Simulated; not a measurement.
# Cl-GeGe-Cl chair monolayer in a perpendicular field, part 2 of 2

Wanted: the out-of-plane response of the Cl-GeGe-Cl chair monolayer. A positive field points along +c.

Plane-wave DFT, PBE-D3(BJ), built-in PAW (set soft_1); PAW set soft_1.

So far. Step 2 (Relaxation): The lattice constant a goes from 3.960 to 4.148 Å.

## 3. Single point, field 0

A sawtooth potential applies the field, turning back in the middle of the vacuum. With the dipole correction the typed value is the field outside the slab. The induced dipole is small, so the SCF threshold is tight.

The cell differs from the one that the last finished run ended in (c 41.440 → 23.051 Å).

input.yaml

```yaml
crystal:
  lattice:
    - [4.1480176464, 0.0, 0.0]
    - [-2.0740088232, 3.5922886571, 0.0]
    - [0.0, 0.0, 23.0512088777]
  atoms:
    - { symbol: Cl, position: [0.6666666667, 0.3333333333, 0.3904350547] }
    - { symbol: Ge, position: [0.6666666667, 0.3333333333, 0.4849804454] }
    - { symbol: Ge, position: [0.3333333333, 0.6666666667, 0.5150195546] }
    - { symbol: Cl, position: [0.3333333333, 0.6666666667, 0.6095649453] }
kpoints:
  mp_grid: { grid: [12, 12, 1] }
  band_path:
    path: [[0, 0, 0], [0.5, 0, 0], [0.33333333, 0.33333333, 0], [0, 0, 0]]
    npoints: 16
hamiltonian:
  xc: pbe
  dispersion: d3bj
  pseudopotentials: { kind: paw, paw: { folder: soft_1 } }
scf:
  occupations: { method: fermi_dirac, width: 0.02585 }
  convergence: { dr2_threshold: 1.0e-10 }
efield:
  axis: 3
  dipole_correction: true
  ramp_position: 0.97
  ramp_width: 0.06
  amplitude: 0
output:
  dos: { projected: true, e_range: [-6, 5] }
  write_potential: true
  write_density: true
  volumetric_format: npy
  elf: true
```

The run is started by

```console
$ dft run input.yaml --threads 2 --pin off --max-ram 3072MiB --backend cpu --events-out ev --progress --plain --runs-dir out
```

Numbers of over 12 decimals in the logs are rounded to 6 here.

What it wrote:

```text
[...]
Crystal: 4 atoms, lattice volume = 343.483 Å³
Basis set: ecut = 420 eV, 6611 PW (Γ)
Bands: 26, of which v1, the nominal top of the filled ones, is band 21 counted from 1 (20 counted from 0)
Symmetry: 6 space group operations
k-points: 19 of 144 (time reversal used)
[...]
SCF iter   1: F=—  HF=-10752.084126 eV  |F-HF|=—  |Δ(HF+E_count)|=         —  Δρ=1.89e-2  dr2=1.45e0  ethr=3.10e-3  p=-0.000 e·Å  D=-6.89e-15 V/Å  ΔV_dip=0.00 eV  dr2_dipole=2.27e-8  V_vac-E_F(+/−)=6.00/6.00 eV  ⟨swp⟩=8.9  Hψ=2768  notcnv=0
efield: sawtooth ramp at fractional position 0.9700 (set: `efield.ramp_position`, or a place that a band, a saddle search or an elastic batch's reference lends), width 0.0600; the density the first Hamiltonian is built on has a dipole p = -0.000 e·Å; the dipole correction subtracts the counter field D = -6.89e-15 V/Å, which shifts the + side's vacuum level by +0.00 eV against the − side's; the planar-averaged density in the ramp window peaks in size at 3.2e-8 e/Å³
[...]
SCF iter   2: F=—  HF=-10751.807365 eV  |F-HF|=—  |Δ(HF+E_count)|=   2.77e-1  Δρ=9.50e-3  dr2=2.53e-1  ethr=3.10e-3  p=0.000 e·Å  D=4.64e-5 V/Å  ΔV_dip=-0.00 eV  dr2_dipole=8.74e-8  V_vac-E_F(+/−)=6.52/6.52 eV  ⟨swp⟩=3.2  Hψ=910  notcnv=0  defer=18
[...]
SCF iter  12: F=-10751.791830 eV  HF=-10751.791830 eV  |F-HF|=2.73e-11  |Δ(HF+E_count)|=  1.67e-10  Δρ=1.24e-7  dr2=4.99e-11  ethr=1.00e-12  p=0.000 e·Å  D=1.25e-8 V/Å  ΔV_dip=-0.00 eV  dr2_dipole=1.02e-13  V_vac-E_F(+/−)=6.08/6.08 eV  ⟨swp⟩=11.2  Hψ=1799  notcnv=0
SCF 1 converged in 12 iterations: F = -10751.791830 eV  dr2 = 4.99e-11
[...]
NSCF: frozen V_eff on 49 k-points
efield: sawtooth ramp at fractional position 0.9700 (kept from the solve that this one continues, or follows in the run), width 0.0600; the density the first Hamiltonian is built on has a dipole p = 0.000 e·Å; the dipole correction subtracts the counter field D = 1.25e-8 V/Å, which shifts the + side's vacuum level by -0.00 eV against the − side's; the planar-averaged density in the ramp window peaks in size at 3.8e-8 e/Å³
[...]
SCF converged after 12 iterations
Free energy (F): -10751.791830 eV
[...]
Internal energy: -10751.791648 eV  (E = F + TS)
E sigma→0 (E₀):  -10751.791739 eV
Entropy (-TS):   -0.000182 eV (-0.045 meV/atom)
Fermi energy:    -2.940477 eV
Dipole field:    D = 0.000000 V/Å  (p = 0.000001 e·Å, saw-weighted, corrected)
Work function:   Φ+ = 6.0824 eV   Φ− = 6.0823 eV
Levels:          The Fermi level and band energies are counted from a zero that moves with the ramp; work functions are not
[...]
--- Band table (eV; the first three rows and the last of 19) ---
  k-point 0: bands = [... 17 lower, -5.1847, -5.1847, -3.0323, -3.0323, -2.8689, -0.9796, 0.7387, 0.7387, ... 1 higher]
  k-point 1: bands = [... 17 lower, -5.2372, -5.1944, -3.8845, -3.1348, -1.9240, -0.9124, 0.6918, 0.9898, ... 1 higher]
  k-point 2: bands = [... 17 lower, -5.3722, -5.2231, -4.5402, -3.3645, -1.2530, -0.7349, 0.9426, 1.6407, ... 1 higher]
  k-point 18: bands = [... 17 lower, -5.8057, -5.4446, -5.4446, -4.7339, 0.6996, 0.6996, 2.5938, 2.6618, ... 1 higher]
```

The job ended after 17 s (2 threads of Arm Neoverse V2, shared host; peak memory 0.59 GiB; 34 s of CPU time).

This step gave:

| Item | Value |
| --- | --- |
| energy at zero smearing | -10751.7917 eV |
| dipole along the normal | 6.47e-7 e·Å |
| gap along the path | 0.1634 eV |
| smallest direct gap along the path | 0.1634 eV |
| ionisation energy, upper face | 6.174 eV |
| electron affinity, upper face | 6.011 eV |
| gap, the smaller of path and mesh | 0.1634 eV |

Running mean over a fixed 2.7 Å (it still follows the layers) of the planar mean; the ramp of the sawtooth is left out. Electron's electrostatic potential energy less the Fermi level against z:

| z (Å) | electron's electrostatic potential energy less the Fermi level (eV) |
| --- | --- |
| 3.5 | 6.08 |
| 4.0 | 6.08 |
| 4.5 | 6.08 |
| 5.0 | 6.08 |
| 5.5 | 6.08 |
| 6.0 | 6.07 |
| 6.5 | 6.03 |
| 7.0 | 5.73 |
| 7.5 | 4.72 |
| 8.0 | 3.44 |
| 8.5 | 2.58 |
| 9.0 | 1.88 |
| 9.5 | 0.568 |
| 10.0 | -0.920 |
| 10.5 | -2.08 |
| 11.0 | -2.85 |
| 11.5 | -3.34 |
| 12.0 | -2.93 |
| 12.5 | -2.17 |
| 13.0 | -1.06 |
| 13.5 | 0.409 |
| 14.0 | 1.78 |
| 14.5 | 2.52 |
| 15.0 | 3.32 |
| 15.5 | 4.59 |
| 16.0 | 5.67 |
| 16.5 | 6.01 |
| 17.0 | 6.07 |
| 17.5 | 6.08 |
| 18.0 | 6.08 |
| 18.5 | 6.08 |
| 19.0 | 6.08 |
| 19.5 | 6.08 |
| 20.0 | 6.08 |

The density of states has structure finer than the step of the table below, so its rows give means over 0.25 eV, whole bins alone (the curve runs from -6 to 2.05 eV). Peaks (eV: height): -4.400: 6.62, -4.040: 9.24, -3.900: 10.2, -2.830: 17.3, -2.550: 22.0, -2.420: 15.4.

Density of states against energy, zero at the Fermi level of the run, which the smearing sets inside the gap; means over each step:

| energy (eV) | density of states (states/eV a cell) |
| --- | --- |
| -4.75 | 0 |
| -4.50 | 0.960 |
| -4.25 | 4.04 |
| -4.00 | 5.51 |
| -3.75 | 5.10 |
| -3.50 | 2.48 |
| -3.25 | 2.70 |
| -3.00 | 1.85 |
| -2.75 | 6.93 |
| -2.50 | 11.5 |
| -2.25 | 5.50 |
| -2.00 | 0.979 |
| -1.75 | 1.20 |
| -1.50 | 1.67 |
| -1.25 | 1.81 |
| -1.00 | 2.20 |
| -0.75 | 1.15 |
| -0.50 | 0.772 |
| -0.25 | 0.555 |
| 0.00 | 0.0231 |
| 0.25 | 0.0167 |
| 0.50 | 0.0400 |
| 0.75 | 0.0634 |
| 1.00 | 0.105 |
| 1.25 | 0.199 |
| 1.50 | 0.853 |
| 1.75 | 1.57 |

Projected DOS per atom over height of the atomic layer and energy from the Fermi level. Layers: Cl Ge Ge Cl from below.

Ten even steps from '0' (0.00 states/eV) to '9' (4.53 states/eV), each cell a mean:
```
0110
0000
0000
0000
0000
0000
0000
0000
1111
1001
0000
2002
9009
4004
1111
2112
3223
1111
0000
0000
0000
0000
```
Columns: height of the atomic layer (Å) from 9 to 14.1 (not evenly spaced); rows upwards: energy from the Fermi level (eV) from -5.96 to 2.05.

Electronic bands along the path, in eV, zero at the Fermi level of the run, which the smearing sets inside the gap:

| point | band 18 | band 19 | band 20 | band 21 | band 22 | band 23 | band 24 | band 25 |
| --- | --- | --- | --- | --- | --- | --- | --- | --- |
| Γ | -2.24 | -2.24 | -0.09 | -0.09 | 0.07 | 1.96 | 3.68 | 3.68 |
| halfway | -2.59 | -2.32 | -2.04 | -0.66 | 1.72 | 2.46 | 4.66 | 5.42 |
| M | -2.83 | -2.59 | -2.41 | -1.00 | 1.33 | 3.24 | 3.93 | 6.77 |
| halfway | -2.84 | -2.51 | -2.49 | -1.50 | 2.77 | 3.52 | 3.92 | 5.93 |
| K | -2.87 | -2.50 | -2.50 | -1.79 | 3.64 | 3.64 | 5.53 | 5.60 |
| halfway | -2.54 | -2.49 | -2.09 | -1.05 | 2.56 | 2.90 | 3.80 | 5.30 |
| Γ | -2.24 | -2.24 | -0.09 | -0.09 | 0.07 | 1.96 | 3.68 | 3.68 |

ELF in the ca plane at fractional y = 0.333, with atoms of Cl and Ge within 0.2 Å of it. It is the smooth field of the valence electrons, not physical close to the nuclei.

Values, 6 rows by 16 columns, each cell a mean:
```
0.00 0.00 0.00 0.00 0.01 0.24 0.79 0.74 0.35 0.56 0.31 0.13 0.24 0.05 0.00 0.00
0.00 0.00 0.00 0.00 0.01 0.33 0.75 0.63 0.39 0.33 0.30 0.01 0.01 0.00 0.00 0.00
0.00 0.00 0.00 0.00 0.01 0.32 0.80 0.72 0.39 0.34 0.30 0.02 0.03 0.00 0.00 0.00
0.00 0.00 0.00 0.00 0.01 0.18 0.71 0.64 0.30 0.61 0.30 0.23 0.40 0.09 0.00 0.00
0.00 0.00 0.00 0.00 0.00 0.01 0.10 0.08 0.13 0.51 0.28 0.51 0.73 0.23 0.01 0.00
0.00 0.00 0.00 0.00 0.00 0.04 0.25 0.21 0.16 0.56 0.29 0.46 0.69 0.20 0.01 0.00
```
Columns run along c (16.0 Å, from fractional 0.09 to 0.78 of the cell), rows up along a (4.1 Å). Atoms in or near the plane, at fractional coordinates: Cl at (0.39, 0.67), Ge at (0.48, 0.67).

Valence density in the ca plane at fractional y = 0.333, with atoms of Cl and Ge within 0.2 Å of it. It is the smooth field of the valence electrons, not physical close to the nuclei.

Ten steps, logarithmic in the rise over the least value, from '0' (0 e/Å³) to '9' (37 e/Å³), each cell a mean:
```
00000000000000000011100011110000000000000000
00000000000000000123211123210000000000000000
00000000000000001233322268520000000000000000
00000000000000001332332389720000000000000000
00000000000000001233321257520000000000000000
00000000000000000122211122210000000000000000
00000000000000000011100011110000000000000000
00000000000000000000000000100000000000000000
00000000000000000000000000000000010000000000
00000000000000000000000000000000000000000000
00000000000000000000000000100000000000000000
```
Columns run along c (16.0 Å, from fractional 0.09 to 0.78 of the cell), rows up along a (4.1 Å). Atoms in or near the plane, at fractional coordinates: Cl at (0.39, 0.67), Ge at (0.48, 0.67).

Electrostatic potential energy in the ca plane at fractional y = 0.333, with atoms of Cl and Ge within 0.2 Å of it. With pseudopotentials it is smooth inside the atoms' cores, unlike the true potential.

Values in eV, 6 rows by 16 columns, each cell a mean:
```
  3   3   3   3   3   3  -4  -7  -7 -13  -2   2   3   3   3   3
  3   3   3   3   3   2 -20 -24 -19 -23  -6   2   3   3   3   3
  3   3   3   3   3   2 -17 -21 -17 -23  -5   2   3   3   3   3
  3   3   3   3   3   3   0  -2  -4  -8  -1   2   3   3   3   3
  3   3   3   3   3   3   3   2   0  -3  -2   1   1   3   3   3
  3   3   3   3   3   3   3   2   0  -3  -2   1   2   3   3   3
```
Columns run along c (16.0 Å, from fractional 0.09 to 0.78 of the cell; values clipped at the 3rd and 97th percentile), rows up along a (4.1 Å). Atoms in or near the plane, at fractional coordinates: Cl at (0.39, 0.67), Ge at (0.48, 0.67).

The gap is 0.16 eV, with the valence edge 6.17 eV and the conduction edge 6.01 eV under the upper vacuum level.

## 4. Single point, field 0.1 V/Å

input.yaml, as its differences from that of step 3:

```diff
@@ -25,7 +25,6 @@
   dipole_correction: true
-  ramp_position: 0.97
-  ramp_width: 0.06
-  amplitude: 0
+  ramp_position: 0.9445
+  ramp_width: 0.1111
+  amplitude: 0.1
 output:
-  dos: { projected: true, e_range: [-6, 5] }
   write_potential: true
@@ -33,2 +32 @@
   volumetric_format: npy
-  elf: true
```

What it wrote:

```text
[...]
Crystal: 4 atoms, lattice volume = 343.483 Å³
Basis set: ecut = 420 eV, 6611 PW (Γ)
Bands: 26, of which v1, the nominal top of the filled ones, is band 21 counted from 1 (20 counted from 0)
Symmetry: 6 space group operations
k-points: 19 of 144 (time reversal used)
[...]
k-point 0: bands = [... 17 lower, -5.1822, -5.1822, -3.0325, -3.0325, -2.8692, -0.9804, 0.7384, 0.7384, ... 1 higher]
  k-point 1: bands = [... 17 lower, -5.2361, -5.1922, -3.8845, -3.1350, -1.9243, -0.9132, 0.6915, 0.9895, ... 1 higher]
  k-point 2: bands = [... 17 lower, -5.3726, -5.2216, -4.5397, -3.3646, -1.2533, -0.7356, 0.9421, 1.6404, ... 1 higher]
  k-point 18: bands = [... 17 lower, -5.8067, -5.4715, -5.4178, -4.7334, 0.6879, 0.7105, 2.5932, 2.6560, ... 1 higher]
[key lines of the parts left out:]
SCF converged after 12 iterations
Free energy (F): -10751.794188 eV
Fermi energy:    -2.940727 eV
Dipole field:    D = 0.024849 V/Å  (p = 0.047168 e·Å, saw-weighted, corrected)
```

Run time: 18 s. Hardware: 2 threads; peak memory 0.54 GiB.

The dipole is 0.0472 e·Å, and the gap 0.163 eV.

## 5. Atoms held, field -0.1 V/Å

input.yaml, as its differences from that of step 4:

```diff
@@ -27,3 +27,3 @@
   ramp_width: 0.1111
-  amplitude: 0.1
+  amplitude: -0.1
 output:
```

What it wrote:

```text
[...]
Crystal: 4 atoms, lattice volume = 343.483 Å³
Basis set: ecut = 420 eV, 6611 PW (Γ)
Bands: 26, of which v1, the nominal top of the filled ones, is band 21 counted from 1 (20 counted from 0)
Symmetry: 6 space group operations
k-points: 19 of 144 (time reversal used)
[...]
k-point 0: bands = [... 17 lower, -5.1820, -5.1820, -3.0323, -3.0323, -2.8690, -0.9802, 0.7386, 0.7386, ... 1 higher]
  k-point 1: bands = [... 17 lower, -5.2359, -5.1920, -3.8843, -3.1348, -1.9241, -0.9130, 0.6916, 0.9896, ... 1 higher]
  k-point 2: bands = [... 17 lower, -5.3724, -5.2214, -4.5395, -3.3644, -1.2531, -0.7354, 0.9423, 1.6406, ... 1 higher]
  k-point 18: bands = [... 17 lower, -5.8065, -5.4713, -5.4177, -4.7332, 0.6880, 0.7106, 2.5934, 2.6562, ... 1 higher]
[key lines of the parts left out:]
SCF converged after 12 iterations
Free energy (F): -10751.794188 eV
Fermi energy:    -2.940554 eV
Dipole field:    D = -0.024849 V/Å  (p = -0.047168 e·Å, saw-weighted, corrected)
```

The job ended after 20 s (2 threads; peak memory 0.54 GiB; 40 s of CPU time).

The dipole is -0.0472 e·Å, and the gap 0.163 eV.

## 6. Response, atoms held

This step: plane-wave DFT, PBE-D3(BJ), built-in PAW (set soft_1); response to a field along the normal, atoms held; PAW set soft_1.

The dipoles give the slope, and the difference of two potentials shows where the field is screened.

Numbers from this step:

| Item | Value |
| --- | --- |
| equivalent conductor thickness p/(ε₀AE) | 5.728 Å |
| distance between the outer atoms | 5.051 Å |

Table of dipole of the cell by applied field:

| applied field (V/Å) | dipole of the cell (e·Å) |
| --- | --- |
| -0.1000 | -0.0472 |
| 0.0000 | 6.5e-7 |
| 0.1000 | 0.0472 |

Local field over the applied field, running mean. From the potentials at -0.1 and 0.1 V/Å; running mean over 2.5 Å. Table of local field over applied field by z:

z (Å), local field over applied field and a bar from the least value:
```
      4.5      1.000 ##############################
      5.0      0.999 ##############################
      5.5      0.997 ##############################
      6.0      0.990 ##############################
      6.5      0.967 #############################
      7.0      0.902 ###########################
      7.5      0.775 ######################
      8.0      0.616 #################
      8.5      0.458 ###########
      9.0      0.325 #######
      9.5      0.241 ####
     10.0      0.192 ##
     10.5      0.150 #
     11.0      0.132 
     11.5      0.140 
     12.0      0.133 
     12.5      0.146 
     13.0      0.187 ##
     13.5      0.235 ####
     14.0      0.314 ######
     14.5      0.443 ###########
     15.0      0.600 ################
     15.5      0.759 ######################
     16.0      0.893 ##########################
     16.5      0.963 #############################
     17.0      0.989 ##############################
     17.5      0.997 ##############################
     18.0      0.999 ##############################
     18.5      1.000 ##############################
     19.0      1.000 ##############################
```

Electrons, planar mean, per unit field. Induced electron density against z:

z (Å), induced electron density (e/Å³ per V/Å) and a bar from the least value:
```
      4.5    0.00000 ###############
      5.0    0.00000 ###############
      5.5    0.00001 ###############
      6.0    0.00003 ###############
      6.5    0.00013 ################
      7.0    0.00045 #################
      7.5    0.00139 #####################
      8.0    0.00328 #############################
      8.5    0.00340 ##############################
      9.0    0.00028 ################
      9.5    0.00025 ################
     10.0   -0.00103 ###########
     10.5    0.00035 #################
     11.0    0.00259 ##########################
     11.5    0.00014 ################
     12.0   -0.00248 ####
     12.5   -0.00069 ############
     13.0    0.00108 ####################
     13.5   -0.00014 ###############
     14.0   -0.00010 ###############
     14.5   -0.00309 ##
     15.0   -0.00348 
     15.5   -0.00156 ########
     16.0   -0.00050 #############
     16.5   -0.00015 ###############
     17.0   -0.00004 ###############
     17.5   -0.00001 ###############
     18.0    0.00000 ###############
     18.5    0.00000 ###############
     19.0    0.00000 ###############
```

The smaller of the gaps on the path and on the k-mesh, counted as 0 under 0.03 eV. The gap stays at 0.163 eV for applied field from -0.1 to 0.1 V/Å.

By hand: between -0.1 and 0.1 V/Å the dipole changes by 0.09434 e·Å, a slope of 0.4717 e·Å²/V. A perfect conductor of thickness t has p = ε₀AEt, so t = 180.95 × 0.4717 / 14.901 = 5.73 Å (e/ε₀ = 180.95 V·Å, A in Å²).

The induced dipole is that of a conductor 5.73 Å thick.

## 7. Summary of results

```yaml
gap_without_field: 0.163 eV
ionisation_energy_upper_face: 6.17 eV
electron_affinity_upper_face: 6.01 eV
equivalent_conductor_thickness_atoms_held: 5.73 Å
```

**Reading.** The induced dipole equals that of a perfect conductor 5.73 Å thick, while the outer atoms lie 5.05 Å apart; an out-of-plane ε follows only once a thickness t is chosen, by 1 − 1/ε = 5.73 Å / t. The gap stays within 0.01 eV of 0.16 eV over the fields run, up to 0.1 V/Å in size. Semilocal functionals give gaps that are too small, and excitons are not included. Spin-orbit coupling is left out.

[Logs are printed without paths, hosts, clocks, repeated set-up lines and the standing remarks that a program may print on its own settings, such as how far it seeks lower states.]

[Hosts, paths, dates, database ids (printed as entryN), source tags and the programs' standing remarks are cut or masked in the printed files.]

[Maps of the electrostatic potential energy from the program leave out the sawtooth potential of an applied field or a dipole correction, so their vacuum need not be flat; planar profiles and work functions include it.]

[The density of states shown here was stored with 400 of the rows of the run's finer table, so its peaks can read low, often by over a quarter, or be missed, and its means over a window can be off by a tenth or more.]
